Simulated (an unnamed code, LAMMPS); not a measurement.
# Amorphous Si (225 atoms): from LDA to hybrid functionals, part 3 of 3

Aim: see how levels and forces of amorphous Si (225 atoms) change from semilocal to hybrid functionals, and at what cost.

unnamed code; Kohn-Sham DFT, PBE, PAW (set soft_2), plane waves.

The cell: 225 Si. The quench rate of 6 K/ps is orders of magnitude faster than experiment. The network of bonds at the start is that of the classical potential that made the cell. The Brillouin zone is sampled at Γ only, in a cell whose shortest periodic width is 16 Å.

So far. Step 7 (Functional PBEsol): Forces differ from the reference by 18 meV/Å r.m.s., 5.0 % of their size; the pressure by -1.9 GPa. Step 8 (Another setting: accuracy = "medium" and …): Forces differ from the reference by 0 meV/Å r.m.s., 1.0e-4 % of their size. The change had no effect here: energy, forces and cycles are those of the reference.

## Step 10: What the reference run shows (continued)

Valence density in the bc plane at fractional x = 0.144, with atoms of Si within 0.2 Å of it. It is the smooth field of the valence electrons, not physical close to the nuclei.

Ten even steps from '0' (0.02 e/Å³) to '9' (0.55 e/Å³), each cell a mean:
```
245567642111235666556773146410001355226631000000
246654211111124663378775555310000124566531000000
466653323443323553466422111100000001123322100012
875677775686321235776431100000000000001223221125
666555763355310013575565311122332110001245665445
211111358985210013662256422356555542224675358642
000000147887533346897542111355214764445677677521
100001246314887656764210001247876432222234688642
310001235545655668863100001358864210000013565466
532100011221111369985210012555553211112234675688
443321000000000135666421113688653223467666654444
246654210000000013699642124677432224689655421011
256324642100000001467643334454210011234554210001
478535653222210001245542212222110000111233221123
798643222356654222356531000001111233333443345555
265310001366326767655642000000123565467643345741
664211113578656778622552100000012453246421112455
333223455798643235787531000000011357764100000112
111234751256321246887421000112334556542100000000
000012455675323575237754344566689875543221100000
110000012344445676468997579876566544456655543222
321000000124566533223466566532222111246645886654
544333221124687531001247864210011123467876554445
356568753223566542112357775210001356458742111112
```
Columns run along b (16.5 Å), rows up along c (16.5 Å). Atoms in or near the plane, at fractional coordinates: Si at (0.43, 0.77), Si at (0.21, 0.67), Si at (0.64, 0.72), Si at (0.98, 0.34), Si at (0.76, 0.98), Si at (0.18, 0.22), Si at (0.41, 0.31), Si at (0.75, 0.31), Si at (0.08, 0.45), Si at (0.50, 0.97), Si at (0.36, 0.91), Si at (0.38, 0.17), Si at (0.26, 0.33).

Electrostatic potential energy in the bc plane at fractional x = 0.144, with atoms of Si within 0.2 Å of it. With pseudopotentials it is smooth inside the atoms' cores, unlike the true potential.

Values in eV, 13 rows by 16 columns, each cell a mean:
```
  2 -13   6   8   5 -12 -11 -16 -25   7  10  -6 -27   5  10  10
-13  -4   1   0   7 -15 -15   6   8  10  10   9   8   6   9   8
 -3   2 -19 -22   8   8 -19 -18   8   7   1   8   9  -1 -10   5
  9  10   2 -18   4   1  -9  -7   8  -5 -41   0   5  -6 -18   6
  8  10   1 -28   0 -15  -1   9   9  -2  -2   8   9   8 -15 -15
  6   9  10   9   9   3 -10   6   8 -13  -7   7   3  -5  -3  -3
  0 -23   4   9  10   8   1   3   6   0   7   7   0 -11   7   9
 -5 -22   3   6   4   9   4   4   8   7   9   8   7   5   5   1
-20   8   9  -9 -37   0 -30  -6  10   9   8 -15 -26   5   6 -29
  6   7 -12 -12   1   5 -13   2  10   9   9  -2  -7   9  10   6
  9   8 -15 -14   6 -12 -32   3   3   0  -2  -4   3   6   9   9
  7   9   9   6   2   2  -2  -7 -19   4   4   6   3 -29  -3   1
  2 -11   6   7  -3   4   9  -1  -6   8   9   0 -15  -1   6   3
```
Columns run along b (16.5 Å; values clipped at the 3rd and 97th percentile), rows up along c (16.5 Å). Atoms in or near the plane, at fractional coordinates: Si at (0.43, 0.77), Si at (0.21, 0.67), Si at (0.64, 0.72), Si at (0.98, 0.34), Si at (0.76, 0.98), Si at (0.18, 0.22), Si at (0.41, 0.31), Si at (0.75, 0.31), Si at (0.08, 0.45), Si at (0.50, 0.97), Si at (0.36, 0.91), Si at (0.38, 0.17), Si at (0.26, 0.33).

Löwdin charges run from -0.03 to +0.17 e, about a mean that is the spilled charge alone. Within 0.4 eV of the Fermi level the largest share is Si p (81 % of the projected weight).

## Step 11: Distances and neighbours

These statistics describe the geometry on which the runs were made.

Density 2.36 g/cm³, 19.79 Å³ an atom.

Pair distribution function in bins of 0.1 Å:

```
r (Å)  total
 2.15   0.00
 2.25   0.46
 2.35   6.47
 2.45   4.18
 2.55   0.33
 2.65   0.00
 2.75   0.00
 2.85   0.00
 2.95   0.14
 3.05   0.42
 3.15   0.38
 3.25   0.34
 3.35   0.47
 3.45   0.65
 3.55   0.90
 3.65   1.67
 3.75   2.27
 3.85   2.40
 3.95   1.98
 4.05   1.50
 4.15   1.11
 4.25   0.86
 4.35   0.84
 4.45   0.83
 4.55   0.78
 4.65   0.77
 4.75   0.84
 4.85   0.81
 4.95   0.71
 5.05   0.71
 5.15   0.71
 5.25   0.89
 5.35   0.99
 5.45   0.96
 5.55   1.03
 5.65   1.11
 5.75   1.24
 5.85   1.25
 5.95   1.11
 6.05   0.99
 6.15   0.95
 6.25   0.85
 6.35   1.02
 6.45   0.88
```

Bonds by pair of elements; cutoffs follow the first minimum of g(r), held within bounds set by covalent radii, and pairs that aren't listed don't count as bonded:

```
pair A-B  cutoff (Å)  bonds  mean length (Å)  spread (Å)  shortest (Å)  B about A  A about B
   Si-Si        2.77    467             2.39       0.055          2.25       4.15       4.15
```

How many atoms have how many bonded neighbours:

```
element  mean    4   5
     Si  4.15  191  34
```

Rings of the network by King's shortest-path rule, up to 12 atoms, one path for each pair of neighbours; H, halogens, alkali and alkaline-earth atoms are left out, and the last column divides by all other atoms, bonded or not:

```
ring size (atoms)  rings  per network atom
                3      7             0.031
                4     20             0.089
                5    123             0.547
                6    216              0.96
                7     92             0.409
                8     11             0.049
```

The first peak of g(r) lies near 2.4 Å. With the cutoffs above, 85 % of Si atoms have 4 bonded neighbours. Rings of 6 atoms are the most common (46 % of those counted); sizes run from 3 to 8.

Local excerpt of 10 atoms (numbers count through the whole input) about Si21, which bears the longest force; x, y, z are measured from there.

```
 atom      x      y      z  distance (Å)  bonds  Löwdin charge (e)     Fx     Fy  Fz (eV/Å)
 Si21   0.00   0.00   0.00          0.00      5               0.05   1.64   0.71      -0.28
  Si1   1.56   0.72  -1.71          2.43      4               0.02  -0.03  -0.53      -0.06
 Si51   0.23   2.17   1.08          2.44      4               0.06   0.16   0.40       0.46
Si205   1.72  -1.25   1.28          2.49      4               0.02  -0.13   0.47      -0.34
 Si56  -1.85  -0.49   1.60          2.49      5               0.05  -0.57  -0.36      -0.05
Si195  -1.70  -1.79  -0.54          2.52      5               0.04  -0.89  -0.01      -0.27
Si101  -0.03  -1.60   2.68          3.12      4               0.06   0.13   0.14       0.86
Si123   1.49  -1.44  -2.80          3.48      4               0.09  -0.39   0.26       0.07
Si156  -2.88   1.65   1.13          3.50      4               0.07  -0.35   0.29       0.47
Si163  -0.71  -2.36  -2.65          3.62      4               0.06   0.64   0.08       0.46
```

The column of bonds counts only the pairs Si-Si within 2.77 Å; other neighbours, such as metal atoms beside each other in a compound, aren't counted, and periodic images can show an atom twice.

## Step 12: What came out

```yaml
free_energy_per_atom: -635.5277 eV/atom
pressure: 0.9185 GPa
r_m_s_force_component: 0.3681 eV/Å
wall_time_of_the_6_dft_runs: 20 min
```

What this shows: Changes of model move the forces as follows: functional PBEsol (5.0 %), functional LDA (7.7 %), functional r2SCAN (500 eV) (22 %) and functional HSE06, support functions (26 %). Accuracy = "medium" and scf.lower_state_search = "light" had no effect here: forces stay within 0.002 meV/Å and the energy within 0.002 meV/atom.

Counting bands leaves a spacing of only 0.048 eV (at Γ alone), which the smearing bridges: 6 levels are partly filled by over 2 %, so a gap, if any, is small at this level. With the cutoffs above, 85 % of Si atoms have 4 bonded neighbours.

**Limits.** The force components of 0.37 eV/Å r.m.s. hold both thermal displacement and the mismatch between the potential that made the cell and DFT. The pressure of a single frame lacks the kinetic term.

Against the measurements quoted at the start:

```
             quantity  measured  this cell  difference  method of the measurement
number of Si about Si       3.9       4.15      +6.4 %          X-ray diffraction
```

The cell differs from the measured neighbour counts by up to 6.4 %. The network comes from the model that made the cell; DFT did not move the atoms, so distances and counts test that model. Our coordination numbers hang on a cutoff, and experiments count neighbours in their own ways.

Wall times in the study that this comes from, which may hold more runs than are used here (Si, 225 atoms), on shared hosts:

| program | run | level | k-mesh | cutoff | hardware | runs | wall time |
| --- | --- | --- | --- | --- | --- | --- | --- |
| unnamed code | SCF and DOS | PBE | 1×1×1 | 420 eV | 8 threads of Arm Neoverse V2 | 2 | 83 to 91 s each |
| unnamed code | SCF and DOS | r2SCAN | 1×1×1 | 500 eV | 8 threads of Arm Neoverse V2 | 1 | 2.7 min |
| unnamed code | SCF and DOS | LDA | 1×1×1 | 420 eV | 8 threads of Arm Neoverse V2 | 1 | 77 s |
| unnamed code | SCF and DOS | HSE06, medium-accuracy support functions | 1×1×1 | 420 eV | 8 threads of Arm Neoverse V2 | 1 | 12 min |
| unnamed code | SCF and DOS | PBEsol | 1×1×1 | 420 eV | 8 threads of Arm Neoverse V2 | 1 | 79 s |

[Logs are printed without paths, hosts, clocks, repeated set-up lines and the standing remarks that a program may print on its own settings, such as how far it seeks lower states.]

[Hosts, paths, dates, database ids (printed as entryN), source tags and the programs' standing remarks are cut or masked in the printed files.]
